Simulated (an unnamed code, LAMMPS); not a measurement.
# Molecular dynamics of glassy 81SiO2-7Na2O-7CaO-4ZnO (mol %) (78 atoms), part 3 of 3

How do the atoms of glassy 81SiO2-7Na2O-7CaO-4ZnO (mol %) (78 atoms) move, and what local order do they keep?

unnamed code; Kohn-Sham DFT, PBE, PAW (set soft_2), plane waves.

The cell: 22 Si, 4 Na, 2 Ca, 1 Zn and 49 O. The quench rate of 300 K/ps is many orders above laboratory rates. The network of bonds at the start is that of the classical potential that made the cell. The Brillouin zone is sampled at Γ only, in a cell whose shortest periodic width is 10 Å.

So far, density (g/cm³): step 4 (structure statistics late in the run) 2.62.

### Step 5. Single point at the last frame (continued)

Valence density in the bc plane at fractional x = 0.554, with atoms of Si and Ca and O within 0.2 Å of it. It is the smooth field of the valence electrons, not physical close to the nuclei.

Ten steps, logarithmic in the rise over the least value, from '_' (0.0 e/Å³) to '@' (6.0 e/Å³), each cell a mean:
```
____..--========##%%%%**--..__________..::==**##**==::..
....==##%%%%**====++++--::..________....::==**##**==::..
::::++%%@@@@%%++::::::....________..::------++++++==--::
----++##@@@@##==........________..--++++++==------======
==::--++****==::..::::....____..::++##%%##++--..--==++==
--::....::::::::::----::....__..::++##%%##++==----======
....__....::::----====--::::......--++++++==--==----::::
..______..::----========----::::....::::::::::----::....
....__....::------------------::..________..............
--::........::::------------::::..__________........::--
++==::..____..--==****==--::....____________....::::--++
++==::..____..==**%%%%**--..______________..::------==++
==--::......::++%%@@@@##==..______________::--++++======
==--::::::::--==##%%%%**--..______________::==++**++====
--==++****++====++**++==::________________..::======----
==++##@@@@##++--::----::..__________________..::----::::
==++%%@@@@##++--::----::..__________________..--==++==--
--==**####**==----====--::..______________..--++**##**==
::::--====--::::--======::........::::..::::==**%%%%**==
..__............::--==--::....::--====------==**####++--
______________....::::::......--++****++==----++++++--::
____________..::--====--......--++****++==::::----::..__
____________..--**####++--....::--======----====--::..__
________....::++%%@@@@**--..__....::::::::==++++==--..__
```
Columns run along b (10.1 Å), rows up along c (10.1 Å). Atoms in or near the plane, at fractional coordinates: Si at (0.29, 0.32), Si at (0.83, 0.81), Si at (0.78, 0.10), Si at (0.96, 0.35), Ca at (0.17, 0.88), O at (0.13, 0.31), O at (0.34, 0.47).

Electrostatic potential energy in the bc plane at fractional x = 0.554, with atoms of Si and Ca and O within 0.2 Å of it. With pseudopotentials it is smooth inside the atoms' cores, unlike the true potential.

Values in eV, 13 rows by 16 columns, each cell a mean:
```
  7  -2 -19 -12   1 -12   2  10   9   9   9   8   3  -8   6   9
  6 -13 -46 -38  -2   9  10   9   8   8   8   6  -8 -24  -6   7
  8   1 -14 -10   3   7   8   8   8   7  -8 -16 -27 -48 -24   6
 10   8   6   6   5  -1   0   6   9   9   5   1  -2 -12   0   9
 10   9   9   7  -3 -35 -31   0   8  10  10   9   8   8   9  10
  8  10   9   8   0 -23 -19   2   9  10  10   9   8   9  10   8
  5   9   9   8  -2 -35 -14   8   9  10   9   9   9   6   6   4
-10   5   6   3 -11 -24  -4   8   9   8   9   9   9   3  -9 -26
-27 -22 -34 -19 -46 -37  -1   7   7   7   8   8   9   4 -23 -47
 -1  -5 -14  -7 -28 -19   2   7   6   7   7   7   7   0 -15 -11
  9  10   9   8   6   6   8   7   6   7   5  -1 -14 -13 -15   5
  9   9   9  10  10  10  10   9   8   3  -4 -20 -48 -32   2   9
  8   6   5   7   2 -26  -5  10   9   9   7  -3 -20  -9   6   9
```
Columns run along b (10.1 Å; values clipped at the 3rd and 97th percentile), rows up along c (10.1 Å). Atoms in or near the plane, at fractional coordinates: Si at (0.29, 0.32), Si at (0.83, 0.81), Si at (0.78, 0.10), Si at (0.96, 0.35), Ca at (0.17, 0.88), O at (0.13, 0.31), O at (0.34, 0.47).

Mean Löwdin charges: Ca +1.81, Na +0.82, O -0.82, Si +1.71, Zn +1.49 e (they miss 1.2 % of the electrons, so they add up to more than the cell's charge).

Local excerpt of 13 atoms (numbers count through the whole input) about Si12, which bears the longest force; x, y, z are measured from there.

| atom | x | y | z | distance (Å) | bonds | Löwdin charge (e) | Fx | Fy | Fz (eV/Å) |
| --- | --- | --- | --- | --- | --- | --- | --- | --- | --- |
| Si12 | 0.00 | 0.00 | 0.00 | 0.00 | 4 | 1.67 | -3.32 | -1.47 | 5.37 |
| O32 | 0.35 | 0.03 | -1.49 | 1.53 | 3 | -0.81 | 0.59 | 0.04 | -5.31 |
| O66 | 0.91 | 1.05 | 0.88 | 1.64 | 2 | -0.80 | -1.57 | 0.03 | -1.26 |
| O48 | -1.59 | 0.11 | 0.58 | 1.70 | 2 | -0.92 | 2.38 | 0.73 | -0.49 |
| O75 | 0.42 | -1.67 | 0.30 | 1.75 | 3 | -0.85 | 0.98 | 1.10 | 1.68 |
| Zn29 | -1.38 | 0.04 | 2.54 | 2.89 | 3 | 1.49 | -0.21 | -1.13 | -1.69 |
| Si3 | 0.47 | -2.34 | 1.91 | 3.06 | 4 | 1.66 | -0.59 | 2.09 | 1.60 |
| Si11 | 2.29 | 1.26 | 1.62 | 3.07 | 4 | 1.74 | 1.12 | 0.36 | -0.61 |
| Si14 | 1.12 | 0.85 | -2.76 | 3.10 | 4 | 1.75 | 0.40 | 0.87 | 2.39 |
| O56 | 2.94 | -0.23 | 1.50 | 3.31 | 2 | -0.80 | 0.77 | 2.45 | -1.11 |
| O73 | 1.44 | 2.26 | -1.97 | 3.32 | 2 | -0.77 | -0.55 | 1.34 | 0.19 |
| Ca27 | 0.65 | -2.73 | -1.79 | 3.33 | 4 | 1.81 | 0.53 | -0.04 | -0.48 |
| O68 | -0.77 | -1.82 | 2.88 | 3.49 | 2 | -0.92 | 1.88 | -0.11 | -1.64 |

The column of bonds counts only the pairs O-Si within 2.16 Å, O-Na within 2.71 Å, O-Ca within 2.83 Å, O-Zn within 2.33 Å; other neighbours, such as metal atoms beside each other in a compound, aren't counted, and periodic images can show an atom twice.

### Step 6. What came out

```
mean temperature, second half                                : 840.7 K
temperature swing, second half                               : 53.56 K
slope of the conserved energy against time, by least squares : 0.0002 meV/atom/ps
free energy per atom                                         : -702.0966 eV/atom
pressure                                                     : 2.722 GPa
r.m.s. force component                                       : 1.422 eV/Å
gap (highest filled to lowest empty level)             : 3.284 eV
wall time of the 2 DFT runs                                  : 23 min
```

Over the second half of 301 fs the temperature averages 841 K with swings of 54 K r.m.s. The conserved energy stays within 0.21 meV/atom, peak to peak. The run spans 0.30 ps, too short for its means to be equilibrium values. Counting bonds to Si alone, not to Zn, 82 % of the oxygens join two of these atoms and 18 % one. The highest filled and lowest empty levels differ by 3.28 eV (at Γ alone); a semilocal functional tends to put such gaps too low. In a disordered cell it changes from sample to sample, and tail or defect levels can set it.

Caveats: The stress is far from hydrostatic: its diagonal is 3.5, 0.0, 4.6 GPa, compression counted positive. The pressure of 2.7 GPa is that of one thermal frame at a volume set beforehand, without the kinetic term.

Wall times in the study that this comes from, which may hold more runs than are used here (Na4Ca2ZnSi22O49, 78 atoms), on shared hosts:

| program | run | level | k-mesh | cutoff | hardware | wall time |
| --- | --- | --- | --- | --- | --- | --- |
| unnamed code | dynamics of 301 steps | PBE | 1×1×1 | 420 eV | 4 threads of Arm Neoverse V2 | 22 min |
| unnamed code | SCF and DOS | PBE | 1×1×1 | 420 eV | 4 threads of Arm Neoverse V2 | 15 s |

[Logs are printed without paths, hosts, clocks, repeated set-up lines and the standing remarks that a program may print on its own settings, such as how far it seeks lower states.]

[Hosts, paths, dates, database ids (printed as entryN), source tags and the programs' standing remarks are cut or masked in the printed files.]
